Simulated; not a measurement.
# Dielectric function and optical constants of Yb

What colour and refractive index does Yb have at this level of theory?

Calculated with an electronic-structure code; DFT, PBE, plane-wave PAW, default files, scalar-relativistic, independent-particle optical response without local fields.

## (1) The starting structure

The structure is cubic, space group Fm-3m (No. 225). Conventional cell: a = 5.486 Å, b = 5.486 Å, c = 5.486 Å, α = 90.00°, β = 90.00°, γ = 90.00°. Nearest to Yb lie 12 Yb at 3.88 Å.

Structure file:

```cif
data_structure
_symmetry_space_group_name_H-M 'P 1'
_symmetry_Int_Tables_number 1
_cell_length_a 3.8793
_cell_length_b 3.8793
_cell_length_c 3.8793
_cell_angle_alpha 60.000
_cell_angle_beta 60.000
_cell_angle_gamma 60.000
_cell_volume 41.28
loop_
_atom_site_label
_atom_site_type_symbol
_atom_site_fract_x
_atom_site_fract_y
_atom_site_fract_z
_atom_site_occupancy
Yb1 Yb 0.00000 0.00000 0.00000 1
```

## (2) Ground state and bands

The self-consistent density comes first; it also tells whether there is a gap, which decides the occupations and the need for a Drude term.

This step: DFT, PBE, plane-wave PAW, default files, scalar-relativistic, ground state.

input.yaml

```yaml
crystal:
  lattice:
    - [0.0, 2.7431, 2.7431]
    - [2.7431, 0.0, 2.7431]
    - [2.7431, 2.7431, 0.0]
  atoms:
    - { symbol: Yb, position: [0.0, 0.0, 0.0], spin: 1.0 }
magnetization:
  spin_polarized: true
kpoints:
  mp_grid: { grid: [7, 7, 7] }
  band_path:
    path:
      - [[0.0, 0.0, 0.0], [0.5, 0.0, 0.5], [0.5, 0.25, 0.75], [0.375, 0.375, 0.75], [0.0, 0.0, 0.0], [0.5, 0.5, 0.5], [0.625, 0.25, 0.625], [0.5, 0.25, 0.75], [0.5, 0.5, 0.5], [0.375, 0.375, 0.75]]
      - [[0.625, 0.25, 0.625], [0.5, 0.0, 0.5]]
    npoints: 7
scf:
  occupations: { method: fermi_dirac, width: 0.05 }
  n_extra_bands: 6
hamiltonian:
  xc: pbe
  pseudopotentials: { kind: paw }
output:
  forces: true
  stress: true
  populations: true
  write_bands: true
  write_density: true
  write_potential: true
  elf: true
  volumetric_format: npy
```

Run with:

```bash
> dft run input.yaml --threads 2 --pin off --max-ram 5120MiB --backend cpu --events-out ev --progress --plain --runs-dir out
```

Numbers of over 12 decimals in the logs are rounded to 6 here.

The log of the run:

```text
Warning: where an SCF of this run starts from atoms to list the orders of its open shells, Yb (site 0, from 0) starts with 0.44 μB on its 4f shell and 0.44 μB on its 5d shell, in the place of the 1.00 μB that the deck gives it: its open shells can hold no more by Hund's first rule. To start from spheres of the given moment, type scf.initial_density.shell_occupations: []
Yb: projections on atomic orbitals take those of the free atom [Kr 4d10] 4f14 5s2 5p6 5d0 6s2, of charge +0.00 (hamiltonian.pseudopotentials.projection_atoms); the dataset's partial waves leave at most 1.5e-4 of an orbital's norm unspanned inside its sphere
scf.n_extra_bands = 6 over 12 filled bands (N_el = 24.0): the run solves 18 bands
Engine: dft, aarch64-unknown-linux-gnu
Pseudopotentials: kind: paw
Pseudopotential: Yb, paw, valence charge 24, recommended cutoff 420 eV (normal), Yb.paw
Functional definition: PBE
  parameter kappa = 0.804
  parameter beta = 0.066725
  exchange = pbe_x(kappa = kappa, mu = beta*pi^2/3)
  correlation = pbe_c(beta = beta)
Crystal: 1 atoms, lattice volume = 41.281 Å³
Basis set: ecut = 420 eV, 869 PW (Γ), exchange–correlation on 54×54×54 points (8 copies of the dense FFT grid, shifted against one another)
Bands: 18, of which v1, the nominal top of the filled ones, is band 12 counted from 1 (11 counted from 0)
Symmetry: 48 space group operations
Space group: Fm-3m (ITA 225), of the structure as read, at distance tolerance 3.5e-5 Å
Magnetic group: BNS 225.116 (UNI 1618), of the structure as read, at distance tolerance 3.5e-5 Å
k-points: 20 of 343
Non-local potential: Yb, projectors of the file, l = 0: 3, l = 1: 2, l = 2: 2, l = 3: 3
PAW form: soft (Blöchl's): semilocal exchange-correlation on the pseudo side does not see the compensation charge
PAW one-centre angular grid: Yb, 590 points (default); XC on 64 Gauss nodes
Initial density: superposition of atomic densities (chi_scale 0.1, normalization cell)
Starting moments: Σ|m| = 1 μB on 1 of 1 site
Initial wavefunctions: pseudopotential atomic-orbital guess
Functional: x = pbe(κ = 0.804, μ = 0.219515), c = pbe(β = 0.066725)
iter 1 solved again at ethr=1.99e-4 eV; its pass at ethr=3.10e-3 eV (dr2=4.78e-2 eV) is discarded
SCF iter   1: F=—  HF=-13794.827366 eV  |F-HF|=—  |Δ(HF+E_count)|=         —  Δρ=2.66e-2 (↑2.66e-2 ↓2.35e-2)  dr2=4.80e-2  dr2_m=2.31e-1  M=0.324 μB ∫|m|=0.324 μB  β_m=0.30  ethr=1.99e-4  ⟨swp⟩=1.8  Hψ=4951  notcnv=0
Mixer restart at iter 1: flushing history
preconditioner: auto → none  [insulator: Δε(μ)=0.130 eV  Ē_g=10.818 eV  σ=0.050 eV  W_gap=0.56  n_scr=14 (ndim 8)  ℏωp=27.1 eV  f_vac=0.000  D(μ)=3.96/eV (n_scr^D=58)  ε∞_Penn≈7.3]
SCF iter   2: F=—  HF=-13794.838633 eV  |F-HF|=—  |Δ(HF+E_count)|=   1.13e-2  Δρ=2.16e-2 (↑1.91e-2 ↓2.16e-2)  dr2=1.91e-2  dr2_m=1.53e-1  M=0.267 μB ∫|m|=0.267 μB  β_m=0.59  ethr=1.99e-4  ⟨swp⟩=2.5  Hψ=1043  notcnv=0
SCF iter   3: F=—  HF=-13795.074791 eV  |F-HF|=—  |Δ(HF+E_count)|=   2.36e-1  Δρ=1.49e-2 (↑1.49e-2 ↓5.82e-3)  dr2=1.28e-1  dr2_m=8.68e-3  M=0.094 μB ∫|m|=0.111 μB  β_m=0.48  ethr=7.96e-5  ⟨swp⟩=4.9  Hψ=2631  notcnv=0  defer=24
SCF iter   4: F=—  HF=-13794.959910 eV  |F-HF|=—  |Δ(HF+E_count)|=   1.15e-1  Δρ=5.01e-3 (↑5.01e-3 ↓2.74e-3)  dr2=2.59e-2  dr2_m=6.25e-4  M=0.064 μB ∫|m|=0.099 μB  β_m=0.59  ethr=7.96e-5  ⟨swp⟩=3.1  Hψ=2241  notcnv=0  defer=26
SCF iter   5: F=—  HF=-13794.971898 eV  |F-HF|=—  |Δ(HF+E_count)|=   1.20e-2  Δρ=1.95e-3 (↑4.40e-4 ↓1.95e-3)  dr2=1.38e-3  dr2_m=3.82e-4  M=0.071 μB ∫|m|=0.092 μB  β_m=0.79  ethr=7.96e-5  ⟨swp⟩=3.5  Hψ=1814  notcnv=0  defer=26
SCF iter   6: F=—  HF=-13794.983173 eV  |F-HF|=—  |Δ(HF+E_count)|=   1.13e-2  Δρ=1.60e-3 (↑1.60e-3 ↓2.88e-4)  dr2=1.27e-3  dr2_m=1.63e-4  M=0.059 μB ∫|m|=0.077 μB  β_m=0.90  ethr=5.77e-6  ⟨swp⟩=2.9  Hψ=1535  notcnv=0  defer=26
SCF iter   7: F=—  HF=-13794.985663 eV  |F-HF|=—  |Δ(HF+E_count)|=   2.49e-3  Δρ=1.06e-3 (↑1.06e-3 ↓5.39e-4)  dr2=9.22e-4  dr2_m=2.82e-5  M=0.055 μB ∫|m|=0.069 μB  β_m=0.95  ethr=5.29e-6  ⟨swp⟩=2.3  Hψ=1184  notcnv=0  defer=26
SCF iter   8: F=—  HF=-13794.988249 eV  |F-HF|=—  |Δ(HF+E_count)|=   2.59e-3  Δρ=5.43e-4 (↑3.60e-4 ↓5.43e-4)  dr2=1.25e-5  dr2_m=7.68e-5  M=0.041 μB ∫|m|=0.049 μB  β_m=0.94  ethr=3.84e-6  ⟨swp⟩=3.0  Hψ=1826  notcnv=0  defer=26
SCF iter   9: F=—  HF=-13794.988250 eV  |F-HF|=—  |Δ(HF+E_count)|=   1.24e-6  Δρ=1.40e-4 (↑7.57e-5 ↓1.40e-4)  dr2=2.72e-6  dr2_m=4.02e-6  M=0.039 μB ∫|m|=0.045 μB  β_m=0.97  ethr=5.23e-8  ⟨swp⟩=3.0  Hψ=1604  notcnv=0  defer=26
SCF iter  10: F=—  HF=-13794.988260 eV  |F-HF|=—  |Δ(HF+E_count)|=   9.68e-6  Δρ=1.55e-4 (↑3.54e-5 ↓1.55e-4)  dr2=9.12e-6  dr2_m=2.37e-6  M=0.033 μB ∫|m|=0.038 μB  β_m=0.97  ethr=1.13e-8  ⟨swp⟩=3.1  Hψ=1540  notcnv=0  defer=26
SCF iter  11: F=—  HF=-13794.988307 eV  |F-HF|=—  |Δ(HF+E_count)|=   4.73e-5  Δρ=6.03e-5 (↑6.03e-5 ↓3.53e-5)  dr2=2.42e-7  dr2_m=8.59e-7  M=0.016 μB ∫|m|=0.019 μB  β_m=0.99  ethr=1.13e-8  ⟨swp⟩=3.1  Hψ=1614  notcnv=0  defer=26
SCF iter  12: F=—  HF=-13794.988313 eV  |F-HF|=—  |Δ(HF+E_count)|=   6.36e-6  Δρ=3.92e-5 (↑3.92e-5 ↓7.97e-6)  dr2=7.66e-7  dr2_m=1.15e-7  M=0.005 μB ∫|m|=0.006 μB  β_m=0.95  ethr=1.01e-9  ⟨swp⟩=3.1  Hψ=1648  notcnv=0  defer=26
SCF iter  13: F=—  HF=-13794.988317 eV  |F-HF|=—  |Δ(HF+E_count)|=   4.15e-6  Δρ=6.25e-6 (↑3.08e-6 ↓6.25e-6)  dr2=1.27e-8  dr2_m=5.47e-9  M=0.002 μB ∫|m|=0.002 μB  β_m=0.98  ethr=1.01e-9  ⟨swp⟩=3.1  Hψ=1525  notcnv=0  defer=26
SCF iter  14: F=—  HF=-13794.988318 eV  |F-HF|=—  |Δ(HF+E_count)|=   1.29e-7  Δρ=2.23e-6 (↑2.23e-6 ↓6.26e-7)  dr2=1.85e-9  dr2_m=5.05e-10  M=0.000 μB ∫|m|=0.000 μB  β_m=0.99  ethr=5.30e-11  ⟨swp⟩=3.2  Hψ=1539  notcnv=0  defer=26
iter 15 did not close the SCF: its close was put off for a magnetic moment that had not settled (scf_convergence_deferred on its scf_iter line)
SCF iter  15: F=-13794.988317 eV  HF=-13794.988318 eV  |F-HF|=2.20e-8  |Δ(HF+E_count)|=   4.89e-9  Δρ=3.55e-6 (↑3.31e-6 ↓3.55e-6)  dr2=1.68e-8  dr2_m=3.10e-11  M=-0.000 μB ∫|m|=0.000 μB  β_m=0.99  ethr=7.71e-12  ⟨swp⟩=10.4  Hψ=5191  notcnv=0
SCF iter  16: F=-13794.988318 eV  HF=-13794.988318 eV  |F-HF|=4.00e-10  |Δ(HF+E_count)|=  3.75e-10  Δρ=5.98e-7 (↑5.98e-7 ↓3.91e-7)  dr2=3.35e-10  dr2_m=8.36e-12  M=-0.000 μB ∫|m|=0.000 μB  ethr=7.71e-12  ⟨swp⟩=5.6  Hψ=4164  notcnv=0
SCF 1 converged in 16 iterations: F = -13794.988318 eV  dr2 = 3.35e-10
  greatest PAW one-centre occupation: 0.997 electrons in one spin orbital (limit 2), on the Yb atom at site 0 (counted from 0), in its partial waves of l = 0
WARN: the starting moments were not kept: the SCF closed with an absolute magnetisation of 6.2e-5 μB, where they sum to 1 μB in size (1 site). That is at most 0.1 of that sum. Measured as dr2_m measures the in/out step, that magnetisation stands 3.0e-10 eV from none, at or under the dr2_threshold of 1.0e-7 eV: it is no larger than a step whose dr2_m would equal this threshold. The system may hold no moment; this SCF  [...]
NSCF: frozen V_eff on 72 k-points
SCF converged after 16 iterations
Magnetization: -0.0001 μB (12.0000 up, 12.0000 down)
Absolute magnetization: 0.0001 μB (∫|ρ↑−ρ↓|, with the PAW one-centre terms)
Spin contamination: 0.0000 ħ² per cell (⟨S²⟩ above its minimum at these occupations)
Per-site moments (μB) at R_I (Å): [(-2.229180457596648e-5, 1.600223)]
Free energy (F): -13794.988318 eV
Harris-Foulkes:  -13794.988318 eV  (|F-HF|=4.00e-10)
Internal energy: -13794.970783 eV  (E = F + TS)
E sigma→0 (E₀):  -13794.979550 eV
Entropy (-TS):   -0.017534 eV (-17.534 meV/atom)
Fermi energy:    9.071924 eV
--- Per-component energies (eV) ---
  E_band       = -39.134058
  E_kinetic    = 350.590183
  E_local      = -6577.151744  (includes V_loc(G=0)·N_el)
  E_nonlocal   = 555.016771
  E_hartree    = 2860.297458
  E_xc         = -161.402504
  E_vxc        = -200.803177  (∫ρ·V_xc dr)
  E_paw        = -7356.557421  (= ΣΔE_a)
  E_vpaw       = 112.620952  (= ΣTr[D̂ρ^β])
  E_aug_tail   = 0.000003  (compensation charges beyond the density's cutoff)
  E_ewald      = -3465.763528
  E_smearing   = -0.017534  (= −TS)
  E_closure    = -0.000000  (closes the sum)
  Σ components = -13794.988318   (vs F -13794.988318, Δ=0.00e0)
--- Forces (eV/Å), atoms counted from 1 ---
  atom   1  Yb    -0.00000000     0.00000000    -0.00000000
  max |Σ_I F_I| component: 9.24e-33 eV/Å
--- Stress (GPa, compression-positive) ---
       -2.148010      -0.000000       0.000000
       -0.000000      -2.148010      -0.000000
        0.000000      -0.000000      -2.148010
  P = ⅓ Tr σ = -2.1480 GPa (-21.480 kbar)
--- Band table (eV; the first three rows and the last of 40) ---
  k-point 0 ↑: bands = [... 8 lower, 8.6895, 8.7614, 8.7614, 8.7614, 11.8074, 11.8074, 11.8074, 13.6595, ... 2 higher]
  k-point 1 ↑: bands = [... 8 lower, 8.6979, 8.7435, 8.7435, 8.7620, 11.2808, 11.9799, 11.9799, 13.4760, ... 2 higher]
  k-point 2 ↑: bands = [... 8 lower, 8.7019, 8.7282, 8.7282, 8.7631, 10.2949, 11.9494, 11.9494, 13.8058, ... 2 higher]
  k-point 19 ↓: bands = [... 8 lower, 8.6942, 8.7201, 8.7356, 9.0732, 9.4210, 9.8938, 11.9770, 14.4707, ... 2 higher]
--- Löwdin populations: 1 site ---
  site symbol       q [e]    m [muB]
     0     Yb     23.9554    -0.0001
  spilling = 0.001860 (of n_electrons = 24.000000)
```

It took 2.8 s on 2 threads of Arm Neoverse V2, shared host; peak memory 0.31 GiB.

Numbers from this step:

```
free energy         : -13794.9883 eV
Fermi energy        : 9.072 eV
electrons           : 24
symmetry operations : 48
pressure            : -2.148 GPa
volume              : 41.28 Å³
gap on the path     : 0 eV
```

There are states at the Fermi level within the smearing, so the occupations stay smeared and the carriers get a Drude term. The cell is left with a pressure of -2.1 GPa, as it stands unrelaxed at this level.

Both spins together. Electronic bands along the path, in eV, zero at the Fermi level; # counts the bands kept:

```
          point    #11    #12    #13    #14    #15    #16   #17   #18
              Γ  -0.31  -0.31  -0.31  -0.31  -0.31  -0.31  2.73  2.73
0.43 of the way  -0.34  -0.34  -0.34  -0.34  -0.34  -0.34  1.55  1.55
              X  -0.34  -0.34  -0.33  -0.33  -0.33  -0.33  0.28  0.28
0.43 of the way  -0.34  -0.34  -0.34  -0.34  -0.30  -0.30  0.36  0.36
              W  -0.37  -0.37  -0.34  -0.34   0.06   0.06  0.70  0.70
0.43 of the way  -0.35  -0.35  -0.34  -0.34  -0.03  -0.03  0.39  0.39
              K  -0.34  -0.34  -0.32  -0.32  -0.13  -0.13  0.13  0.13
0.43 of the way  -0.35  -0.35  -0.34  -0.34  -0.32  -0.32  1.13  1.13
              Γ  -0.31  -0.31  -0.31  -0.31  -0.31  -0.31  2.73  2.73
0.43 of the way  -0.34  -0.34  -0.34  -0.34  -0.31  -0.31  1.73  1.73
              L  -0.32  -0.32  -0.32  -0.32  -0.31  -0.31  0.11  0.11
0.43 of the way  -0.33  -0.33  -0.32  -0.32  -0.31  -0.31  0.04  0.04
              U  -0.34  -0.34  -0.32  -0.32  -0.13  -0.13  0.13  0.13
0.57 of the way  -0.35  -0.35  -0.34  -0.34  -0.03  -0.03  0.39  0.39
              W  -0.37  -0.37  -0.34  -0.34   0.06   0.06  0.70  0.70
0.57 of the way  -0.34  -0.34  -0.32  -0.32  -0.30  -0.30  0.03  0.03
              L  -0.32  -0.32  -0.32  -0.32  -0.31  -0.31  0.11  0.11
0.57 of the way  -0.34  -0.34  -0.32  -0.32  -0.29  -0.29  0.01  0.01
              K  -0.34  -0.34  -0.32  -0.32  -0.13  -0.13  0.13  0.13
      jump to U  -0.34  -0.34  -0.32  -0.32  -0.13  -0.13  0.13  0.13
0.43 of the way  -0.34  -0.34  -0.33  -0.33  -0.31  -0.31  0.31  0.31
              X  -0.34  -0.34  -0.33  -0.33  -0.33  -0.33  0.28  0.28
```

Valence density in the ac plane of the conventional cell at fractional y = 0.000, with atoms of Yb within 0.2 Å of it. It is the smooth field of the valence electrons, not physical close to the nuclei.

Ten steps, logarithmic in the rise over the least value, from '0' (0 e/Å³) to '9' (34 e/Å³), each cell a mean:
```
973000000000258
641000000000135
210000000000012
000000000000000
000000121000000
000002465300000
000003798510000
000014899620000
000003687410000
000001343200000
000000010000000
000000000000000
421000000000013
762000000000147
974000000000269
```

ELF in the ac plane of the conventional cell at fractional y = 0.000, with atoms of Yb within 0.2 Å of it. It is the smooth field of the valence electrons, not physical close to the nuclei.

Values, 15 rows by 15 columns, each cell a mean:
```
0.76 0.77 0.52 0.15 0.15 0.38 0.51 0.53 0.52 0.46 0.25 0.11 0.34 0.69 0.77
0.73 0.61 0.31 0.10 0.19 0.39 0.46 0.46 0.46 0.44 0.28 0.11 0.19 0.49 0.69
0.37 0.25 0.12 0.11 0.25 0.31 0.28 0.25 0.26 0.30 0.29 0.16 0.10 0.19 0.34
0.11 0.10 0.13 0.21 0.21 0.14 0.11 0.11 0.11 0.12 0.18 0.22 0.16 0.11 0.11
0.24 0.27 0.31 0.24 0.11 0.11 0.24 0.35 0.31 0.17 0.10 0.18 0.29 0.28 0.25
0.46 0.46 0.38 0.18 0.10 0.31 0.60 0.72 0.67 0.46 0.17 0.12 0.30 0.44 0.46
0.53 0.50 0.37 0.14 0.17 0.53 0.77 0.77 0.78 0.67 0.31 0.11 0.26 0.46 0.52
0.54 0.51 0.36 0.14 0.19 0.58 0.78 0.71 0.77 0.72 0.35 0.11 0.25 0.46 0.53
0.51 0.49 0.38 0.16 0.14 0.45 0.72 0.78 0.77 0.60 0.24 0.11 0.28 0.46 0.51
0.37 0.39 0.36 0.21 0.10 0.21 0.45 0.58 0.53 0.31 0.11 0.14 0.31 0.39 0.38
0.15 0.17 0.22 0.24 0.15 0.10 0.14 0.19 0.17 0.10 0.11 0.21 0.25 0.19 0.15
0.18 0.13 0.10 0.16 0.24 0.21 0.16 0.14 0.14 0.18 0.24 0.21 0.11 0.10 0.15
0.56 0.42 0.19 0.10 0.22 0.36 0.38 0.36 0.37 0.38 0.31 0.13 0.12 0.31 0.52
0.78 0.71 0.42 0.13 0.17 0.39 0.49 0.51 0.50 0.46 0.27 0.10 0.25 0.61 0.77
0.71 0.78 0.56 0.18 0.15 0.37 0.51 0.54 0.53 0.46 0.24 0.11 0.37 0.73 0.76
```

(Continued in part 2 of 2.)

[Logs are printed without paths, hosts, clocks, repeated set-up lines and the standing remarks that a program may print on its own settings, such as how far it seeks lower states.]

[Hosts, paths, dates, database ids (printed as entryN), source tags and the programs' standing remarks are cut or masked in the printed files.]
